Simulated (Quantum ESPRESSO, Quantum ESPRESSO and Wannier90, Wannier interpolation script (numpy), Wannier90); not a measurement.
# honeycomb InSb sheet capped with Cl on both sides: spin Hall conductivity from Wannier functions

How well does honeycomb InSb sheet capped with Cl on both sides turn a charge current into a spin current?

Method: PBE, plane waves, spinors with spin–orbit coupling; Wannier interpolation, in Quantum ESPRESSO and Wannier90.

**1. Set-up**

The cell holds 4 atoms: 1 In, 1 Sb and 2 Cl. Its edges and angles: a = 4.993 Å, b = 4.993 Å, c = 18.450 Å, α = 90.0°, β = 90.0°, γ = 120.0°. own sheet built from covalent radii, 13 A of vacuum; start for a relaxation. Vacuum lies along c.

 

**2. Coarse relaxation**

The built sheet is only a guess, so atoms and in-plane cell are relaxed first, cheaply: no spin–orbit coupling and a coarse mesh. The height of the cell is held.

File relax.in:

```
&control
  calculation = 'vc-relax', prefix = 'w', outdir = './tmp', pseudo_dir = './pseudo', forc_conv_thr = 2e-03, etot_conv_thr = 1e-5, nstep = 45
/
&system
  ibrav = 0, nat = 4, ntyp = 3
  ecutwfc = 72
  occupations = 'smearing', smearing = 'fd', degauss = 0.003675
/
&electrons
  conv_thr = 1e-09, mixing_beta = 0.4, electron_maxstep = 100
/
&ions
/
&cell
  cell_dofree = '2Dxy', press_conv_thr = 2.0
/
CELL_PARAMETERS angstrom
 4.9925600000 0.0000000000 0.0000000000
 -2.4962800000 4.3236830000 0.0000000000
 0.0000000000 0.0000000000 18.4500000000
ATOMIC_SPECIES
 In 1.0 In.upf
 Sb 1.0 Sb.upf
 Cl 1.0 Cl.upf
ATOMIC_POSITIONS crystal
 In 0.3333333300 0.6666666700 0.5158536600
 Sb 0.6666666700 0.3333333300 0.4833333300
 Cl 0.3333333300 0.6666666700 0.6481029800
 Cl 0.6666666700 0.3333333300 0.3527100300
K_POINTS automatic
 4 4 1 0 0 0
```

On the command line:

```bash
$ OMP_NUM_THREADS=1 mpirun -n 4 pw.x -nk 4 -in relax.in > relax.out
```

The log of the run:

```text
[excerpt: banner, timings and solver notes left out]
Program PWSCF v.7.5 starts
     bravais-lattice index     =            0
     lattice parameter (alat)  =       9.4346  a.u.
     unit-cell volume          =    2687.6339 (a.u.)^3
     number of atoms/cell      =            4
     number of atomic types    =            3
     number of electrons       =        42.00
     number of Kohn-Sham states=           25
[...]
Called by electrons:
     Called by c_bands:
     Called by *egterg:
     Called by h_psi:
                                        0.00s GPU  (     594 calls)
     General routines
     Parallel routines
=------------------------------------------------------------------------------=
   JOB DONE.
=------------------------------------------------------------------------------=
=------------------------------------------------------------------------------=
   JOB DONE.
=------------------------------------------------------------------------------=
[key lines of the parts left out:]
!    total energy              =    -380.56269292 Ry
the Fermi energy is    -2.8561 ev
convergence has been achieved in  14 iterations
```

Elapsed: 3.3 min, on 4 MPI ranks of Arm Neoverse V2, shared host; 13 min of CPU time.

Over 13 geometries the lattice constant goes from 4.993 to 4.864 Å and the thickness between the outer atoms from 5.45 to 5.46 Å; the total force ends at 0.057 eV/Å.

**3. Relaxation**

A finer mesh and a tighter force limit carry the relaxation on; a new start also renews the basis for the changed cell.

File relax.in:

```
&control
  calculation = 'vc-relax', prefix = 'w', outdir = './tmp', pseudo_dir = './pseudo', forc_conv_thr = 4e-04, etot_conv_thr = 1e-5, nstep = 45
/
&system
  ibrav = 0, nat = 4, ntyp = 3
  ecutwfc = 72
  occupations = 'smearing', smearing = 'fd', degauss = 0.003675
/
&electrons
  conv_thr = 1e-09, mixing_beta = 0.4, electron_maxstep = 100
/
&ions
/
&cell
  cell_dofree = '2Dxy', press_conv_thr = 0.5
/
CELL_PARAMETERS angstrom
 4.8640113583 0.0000000000 0.0000000000
 -2.4320056791 4.2123574005 0.0000000000
 0.0000000000 0.0000000000 18.4500000000
ATOMIC_SPECIES
 In 1.0 In.upf
 Sb 1.0 Sb.upf
 Cl 1.0 Cl.upf
ATOMIC_POSITIONS crystal
 In 0.3333333333 0.6666666667 0.5195451339
 Sb 0.6666666667 0.3333333333 0.4805688837
 Cl 0.3333333333 0.6666666667 0.6478934065
 Cl 0.6666666667 0.3333333333 0.3519925760
K_POINTS automatic
 5 5 1 0 0 0
```

The log of the run:

```text
[excerpt: banner, timings and solver notes left out]
[banner, memory and clock lines left out]
     bravais-lattice index     =            0
     lattice parameter (alat)  =       9.1916  a.u.
     unit-cell volume          =    2551.0135 (a.u.)^3
     number of atoms/cell      =            4
     number of atomic types    =            3
     number of electrons       =        42.00
     number of Kohn-Sham states=           25
[...]
total   stress  (Ry/bohr**3)                   (kbar)     P=       -0.52
  -0.00000115   0.00000000   0.00000000           -0.17        0.00        0.00
   0.00000000  -0.00000115   0.00000000            0.00       -0.17        0.00
   0.00000000   0.00000000  -0.00000833            0.00        0.00       -1.23
     XML data file, charge density, pseudopotentials, collected wavefunctions
                                        0.00s GPU  (    1170 calls)
                                        0.00s GPU  (    1170 calls)
[key lines of the parts left out:]
!    total energy              =    -380.56576043 Ry
the Fermi energy is    -2.7774 ev
convergence has been achieved in  13 iterations
```

Run time: 4.9 min. Hardware: 4 MPI ranks; 20 min of CPU time.

Over 15 geometries the lattice constant goes from 4.864 to 4.840 Å and the thickness between the outer atoms from 5.46 to 5.49 Å; the total force ends at 0.0058 eV/Å.

**4. The state with spin–orbit coupling**

Without spin–orbit coupling the spin Hall conductivity of a non-magnetic crystal vanishes, so the run uses two-component states. It also sets the energy scale for the windows of the Wannier step.

File scf.in:

```
&control
  calculation = 'scf', prefix = 'w', outdir = './tmp', pseudo_dir = './pseudo'
/
&system
  ibrav = 0, nat = 4, ntyp = 3
  ecutwfc = 68
  occupations = 'smearing', smearing = 'fd', degauss = 0.003675
  nbnd = 55
  noncolin = .true., lspinorb = .true.
/
&electrons
  conv_thr = 1e-09, mixing_beta = 0.4, mixing_mode = 'plain', electron_maxstep = 100
/
CELL_PARAMETERS angstrom
 4.83993227 0.00000000 0.00000000
 -2.41996613 4.19150430 0.00000000
 0.00000000 0.00000000 18.45000000
ATOMIC_SPECIES
 In 1.0 In.upf
 Sb 1.0 Sb.upf
 Cl 1.0 Cl.upf
ATOMIC_POSITIONS crystal
 In 0.33333333 0.66666667 0.52046972
 Sb 0.66666667 0.33333333 0.47962196
 Cl 0.33333333 0.66666667 0.64883902
 Cl 0.66666667 0.33333333 0.35106930
K_POINTS automatic
 5 5 1 0 0 0
```

On the command line:

```bash
$ OMP_NUM_THREADS=1 mpirun -n 4 pw.x -nk 4 -in scf.in > scf.out
```

The log of the run:

```text
[excerpt: banner, timings and solver notes left out]
[banner, memory and clock lines left out]
     bravais-lattice index     =            0
     lattice parameter (alat)  =       9.1461  a.u.
     unit-cell volume          =    2525.8187 (a.u.)^3
     number of atoms/cell      =            4
     number of atomic types    =            3
     number of electrons       =        42.00
     number of Kohn-Sham states=           55
     kinetic-energy cutoff     =      68.0000  Ry
     charge density cutoff     =     272.0000  Ry
     scf convergence threshold =      1.0E-09
     mixing beta               =       0.4000
     number of iterations used =            8  plain     mixing
     Exchange-correlation= PBE
                           (   1   4   3   4   0   0   0)
     Non magnetic calculation with spin-orbit
     celldm(1)=   9.146146  celldm(2)=   0.000000  celldm(3)=   0.000000
     celldm(4)=   0.000000  celldm(5)=   0.000000  celldm(6)=   0.000000
     crystal axes: (cart. coord. in units of alat)
               a(1) = (   1.000000   0.000000   0.000000 )
               a(2) = (  -0.500000   0.866025   0.000000 )
               a(3) = (   0.000000   0.000000   3.812037 )
     reciprocal axes: (cart. coord. in units 2 pi/alat)
               b(1) = (  1.000000  0.577350 -0.000000 )
               b(2) = (  0.000000  1.154701  0.000000 )
               b(3) = (  0.000000 -0.000000  0.262327 )
     PseudoPot. # 1 for In read from file:
     ./pseudo/In.upf
     Pseudo is Norm-conserving + core correction, Zval = 13.0
     Generated using ONCVPSP code by D. R. Hamann
     PseudoPot. # 2 for Sb read from file:
     ./pseudo/Sb.upf
     Pseudo is Norm-conserving + core correction, Zval = 15.0
     Generated using ONCVPSP code by D. R. Hamann
     PseudoPot. # 3 for Cl read from file:
     ./pseudo/Cl.upf
     Pseudo is Norm-conserving + core correction, Zval =  7.0
     Generated using ONCVPSP code by D. R. Hamann
     atomic species   valence    mass     pseudopotential
     In               13.00     1.00000     In( 1.00)
     Sb               15.00     1.00000     Sb( 1.00)
     Cl                7.00     1.00000     Cl( 1.00)
      6 Sym. Ops. (no inversion) found
   Cartesian axes
     site n.     atom                  positions (alat units)
         1        In     tau(   1) = (  -0.0000000   0.5773503   1.9840497  )
[... cut ...]
    -2.7337  -2.7337  -2.6514  -2.6514  -1.0257  -1.0257   0.8770   0.8770
     1.1077   1.1077   2.4950   2.4950   3.0802   3.0802   3.4375
          k = 0.0000 0.2309 0.0000 ( 23877 PWs)   bands (ev):
   -32.4901 -32.4901 -32.3800 -32.3800 -31.2642 -31.2642 -31.1992 -31.1992
   -31.1160 -31.1160 -17.8020 -17.7770 -17.7664 -17.7446 -17.5180 -17.5179
   -17.0186 -17.0158 -16.6868 -16.6851 -16.6239 -16.6233 -15.9971 -15.9946
   -12.0409 -12.0404  -7.6447  -7.5840  -6.1256  -6.0239  -5.6202  -5.6064
    -5.4621  -5.4604  -4.5890  -4.5885  -4.4237  -4.4231  -4.1103  -4.1045
    -3.2119  -3.2098  -1.2326  -1.1937  -0.8080  -0.8023   1.1098   1.1237
     1.8708   1.8726   2.7783   2.7784   3.0275   3.0447   3.8309
          k = 0.0000 0.4619 0.0000 ( 23940 PWs)   bands (ev):
   -32.4903 -32.4902 -32.3801 -32.3801 -31.2643 -31.2643 -31.1994 -31.1994
   -31.1161 -31.1161 -17.7979 -17.7864 -17.7489 -17.7394 -17.5107 -17.5105
   -17.0172 -17.0155 -16.6853 -16.6837 -16.6257 -16.6247 -15.9674 -15.9659
   -11.6619 -11.6612  -8.0619  -8.0211  -6.6818  -6.6245  -5.7672  -5.7635
    -5.5967  -5.5947  -4.7909  -4.7859  -4.5583  -4.5576  -4.4442  -4.4385
    -3.5069  -3.5063  -1.1545  -1.1409  -0.4056  -0.3978   1.6528   1.7021
     3.2871   3.3199   3.4217   3.4336   3.9252   3.9385   4.4841
          k = 0.2000 0.3464 0.0000 ( 23924 PWs)   bands (ev):
   -32.4901 -32.4901 -32.3802 -32.3801 -31.2643 -31.2642 -31.1993 -31.1992
   -31.1163 -31.1162 -17.8013 -17.7774 -17.7628 -17.7341 -17.5154 -17.5086
   -17.0179 -17.0152 -16.6947 -16.6740 -16.6281 -16.6227 -15.9734 -15.9712
   -11.7476 -11.7470  -7.9218  -7.8482  -6.5661  -6.4777  -5.8529  -5.7533
    -5.6355  -5.5728  -4.7104  -4.6977  -4.6892  -4.6315  -4.3598  -4.3181
    -3.7241  -3.6577  -0.6196  -0.5176  -0.1816  -0.0025   1.2040   1.3425
     2.1318   2.2112   3.1424   3.2044   3.7531   3.7739   4.4369
          k = 0.2000 0.5774 0.0000 ( 23958 PWs)   bands (ev):
   -32.4902 -32.4901 -32.3803 -32.3802 -31.2643 -31.2642 -31.1994 -31.1993
   -31.1164 -31.1162 -17.7984 -17.7805 -17.7612 -17.7268 -17.5138 -17.5028
   -17.0169 -17.0154 -16.6995 -16.6664 -16.6313 -16.6221 -15.9585 -15.9578
   -11.5199 -11.5179  -8.2163  -8.1478  -6.6846  -6.6789  -6.0230  -5.9046
    -5.7241  -5.6455  -4.8548  -4.8412  -4.7030  -4.6392  -4.4882  -4.4180
    -3.9164  -3.8666  -0.3990  -0.2860   0.1116   0.2812   1.6240   1.6864
     2.8715   2.8868   3.1001   3.1423   4.0819   4.2037   4.9550
     the Fermi energy is    -2.6925 ev
!    total energy              =    -380.43668969 Ry
     estimated scf accuracy    <          2.9E-10 Ry
     smearing contrib. (-TS)   =      -0.00036276 Ry
     internal energy E=F+TS    =    -380.43632693 Ry
     The total energy is F=E-TS. E is the sum of the following terms:
     one-electron contribution =   -1036.44681590 Ry
     hartree contribution      =     527.03682048 Ry
     xc contribution           =    -103.32840989 Ry
     ewald contribution        =     232.30207839 Ry
     convergence has been achieved in  12 iterations
     XML data file, charge density, pseudopotentials, collected wavefunctions
                                        0.00s GPU  (     138 calls)
                                        0.00s GPU  (     138 calls)
```

It took 2.1 min on 4 MPI ranks.

Numbers from this step:

| Quantity | Value |
| --- | --- |
| Fermi energy | -2.692 eV |

The run, held to time reversal, converged; its Fermi energy lies at -2.69 eV on this program's zero.

**5. States along a path**

A path that lies mostly off the mesh serves as the test of the interpolation.

File bands.in:

```
&control
  calculation = 'bands', prefix = 'w', outdir = './tmp', pseudo_dir = './pseudo', verbosity = 'low'
/
&system
  ibrav = 0, nat = 4, ntyp = 3
  ecutwfc = 68
  occupations = 'smearing', smearing = 'fd', degauss = 0.003675
  nbnd = 55
  noncolin = .true., lspinorb = .true.
/
&electrons
  conv_thr = 1e-09, mixing_beta = 0.4, mixing_mode = 'plain', electron_maxstep = 100, diago_full_acc = .true.
/
CELL_PARAMETERS angstrom
 4.83993227 0.00000000 0.00000000
 -2.41996613 4.19150430 0.00000000
 0.00000000 0.00000000 18.45000000
ATOMIC_SPECIES
 In 1.0 In.upf
 Sb 1.0 Sb.upf
 Cl 1.0 Cl.upf
ATOMIC_POSITIONS crystal
 In 0.33333333 0.66666667 0.52046972
 Sb 0.66666667 0.33333333 0.47962196
 Cl 0.33333333 0.66666667 0.64883902
 Cl 0.66666667 0.33333333 0.35106930
K_POINTS crystal_b
4
 0.00000000 0.00000000 0.00000000 10
 0.50000000 -0.00000000 0.00000000 10
 0.33333333 0.33333333 0.00000000 10
 0.00000000 0.00000000 0.00000000 10
```

On the command line:

```bash
$ OMP_NUM_THREADS=1 mpirun -n 4 pw.x -nk 4 -in bands.in > bands.out
```

The log of the run:

```text
[excerpt: banner, timings and solver notes left out]
[banner, memory and clock lines left out]
     bravais-lattice index     =            0
     lattice parameter (alat)  =       9.1461  a.u.
     unit-cell volume          =    2525.8187 (a.u.)^3
     number of atoms/cell      =            4
     number of atomic types    =            3
     number of electrons       =        42.00
     number of Kohn-Sham states=           55
     kinetic-energy cutoff     =      68.0000  Ry
     charge density cutoff     =     272.0000  Ry
     Exchange-correlation= PBE
[...]
-32.4902 -32.4902 -32.3798 -32.3798 -31.2643 -31.2643 -31.1992 -31.1992
   -31.1159 -31.1159 -17.7929 -17.7929 -17.7580 -17.7580 -17.5222 -17.5222
   -17.0177 -17.0177 -16.6870 -16.6870 -16.6222 -16.6222 -16.0143 -16.0143
   -12.2241 -12.2241  -7.5359  -7.5359  -5.6813  -5.6813  -5.4810  -5.4810
    -5.3454  -5.3454  -4.4208  -4.4208  -4.3150  -4.3150  -3.1363  -3.1363
    -2.7337  -2.7337  -2.6514  -2.6514  -1.0257  -1.0257   0.8770   0.8770
     1.1077   1.1077   2.4950   2.4950   3.0802   3.0802   3.4375
     XML data file, pseudopotentials, collected wavefunctions
                                        0.00s GPU  (     907 calls)
                                        0.00s GPU  (     907 calls)
```

Run time: 8.8 min. Hardware: 4 MPI ranks; 35 min of CPU time.

**6. Non-self-consistent run**

This interface needs every point of a uniform mesh, without symmetry, and many empty states for the outer window.

File nscf.in:

```
&control
  calculation = 'nscf', prefix = 'w', outdir = './tmp', pseudo_dir = './pseudo', verbosity = 'low'
/
&system
  ibrav = 0, nat = 4, ntyp = 3
  ecutwfc = 68
  occupations = 'smearing', smearing = 'fd', degauss = 0.003675
  nbnd = 173
  noncolin = .true., lspinorb = .true.
  nosym = .true., noinv = .true.
/
&electrons
  conv_thr = 1e-09, mixing_beta = 0.4, mixing_mode = 'plain', electron_maxstep = 100, diago_full_acc = .true.
/
CELL_PARAMETERS angstrom
 4.83993227 0.00000000 0.00000000
 -2.41996613 4.19150430 0.00000000
 0.00000000 0.00000000 18.45000000
ATOMIC_SPECIES
 In 1.0 In.upf
 Sb 1.0 Sb.upf
 Cl 1.0 Cl.upf
ATOMIC_POSITIONS crystal
 In 0.33333333 0.66666667 0.52046972
 Sb 0.66666667 0.33333333 0.47962196
 Cl 0.33333333 0.66666667 0.64883902
 Cl 0.66666667 0.33333333 0.35106930
K_POINTS crystal
9
 0.0000000000 0.0000000000 0.0000000000 0.11111111
 0.0000000000 0.3333333333 0.0000000000 0.11111111
 0.0000000000 0.6666666667 0.0000000000 0.11111111
 ... (the rest of the uniform mesh)
```

On the command line:

```bash
$ OMP_NUM_THREADS=1 mpirun -n 4 pw.x -nk 4 -in nscf.in > nscf.out
```

The log of the run:

```text
[excerpt: banner, timings and solver notes left out]
[banner, memory and clock lines left out]
     bravais-lattice index     =            0
     lattice parameter (alat)  =       9.1461  a.u.
     unit-cell volume          =    2525.8187 (a.u.)^3
     number of atoms/cell      =            4
     number of atomic types    =            3
     number of electrons       =        42.00
     number of Kohn-Sham states=          173
     kinetic-energy cutoff     =      68.0000  Ry
     charge density cutoff     =     272.0000  Ry
[...]
14.6740  14.6746  14.7867  14.7907  15.0122  15.0132  15.1661  15.1663
    15.2470  15.2479  15.4173  15.4205  15.4383  15.4399  15.6056  15.6056
    15.7059  15.7081  15.9144  15.9158  16.0129  16.0163  16.1026  16.1042
    16.2773  16.2773  16.9130  16.9141  17.4365  17.4390  17.4657  17.4824
    17.5009  17.5060  17.6560  17.6687  17.7822
     the Fermi energy is    -2.6926 ev
     (compare with:    -2.6925 eV, computed in scf)
     XML data file, pseudopotentials, collected wavefunctions
                                        0.00s GPU  (     377 calls)
                                        0.00s GPU  (     377 calls)
```

Run time: 25 min. Hardware: 4 MPI ranks; 1.7 h of CPU time.

**7. Overlaps, projections and spin matrices**

Overlaps between neighbouring points give spreads and the position operator; the spin matrices serve the spin current.

File pw2wan.in:

```
&inputpp
  outdir = './tmp', prefix = 'w', seedname = 'w'
  write_mmn = .true., write_amn = .true., write_spn = .true., spn_formatted = .true.
/
```

On the command line:

```bash
$ OMP_NUM_THREADS=1 mpirun -n 4 pw2wannier90.x -in pw2wan.in > pw2wannier90.out
```

The log of the run:

```text
[excerpt: banner, timings and solver notes left out]
[banner, memory and clock lines left out]
     Reading nscf_save data
     ./tmp/w.save/
     IMPORTANT: XC functional enforced from input :
     Exchange-correlation= PBE
                           (   1   4   3   4   0   0   0)
     Any further DFT definition will be discarded
     Please, verify this is what you really want
     Reading collected, re-writing distributed wavefunctions
      Spin CASE ( non-collinear )
  Wannier mode is: standalone
  -----------------
  *** Reading nnkp
  -----------------
[...]
-0.000005    0.577353    1.984051  1  1  1    1.000000
[... cut ...]
  *** Compute  A projections
  Number of local k points =        9
  AMN calculated
  ---------------
  *** Compute  M
  ---------------
  Number of local k points =        9
  MMN calculated
  ------------------
  *** Compute  Spin
  ------------------
  Number of local k points =        9
  SPIN calculated
  *** Orbital terms are not computed
  *** SHC terms are not computed
  ----------------
  *** Write bands
  ----------------
  *** Plot info is not printed
  *** Parity info is not printed
  ------------
  *** Stop pp
  ------------
     Internal routines:
     Internal routines:
```

Wall time 74 s (4 MPI ranks).

[end of part 1 of 3]

[Logs and program files are shortened in this print: banners, set-up blocks, solver, clock and traceback lines can be left out without a mark of their own.]

[Logs are printed without paths, hosts, clocks, repeated set-up lines and the standing remarks that a program may print on its own settings, such as how far it seeks lower states.]

[Hosts, paths, dates, database ids (printed as entryN), source tags and the programs' standing remarks are cut or masked in the printed files.]

[Where a cell is said to come from a database of computed structures, the database is the Materials Project.]

[Lattice constants of own cells that a recipe calls measured were typed without a cited source.]
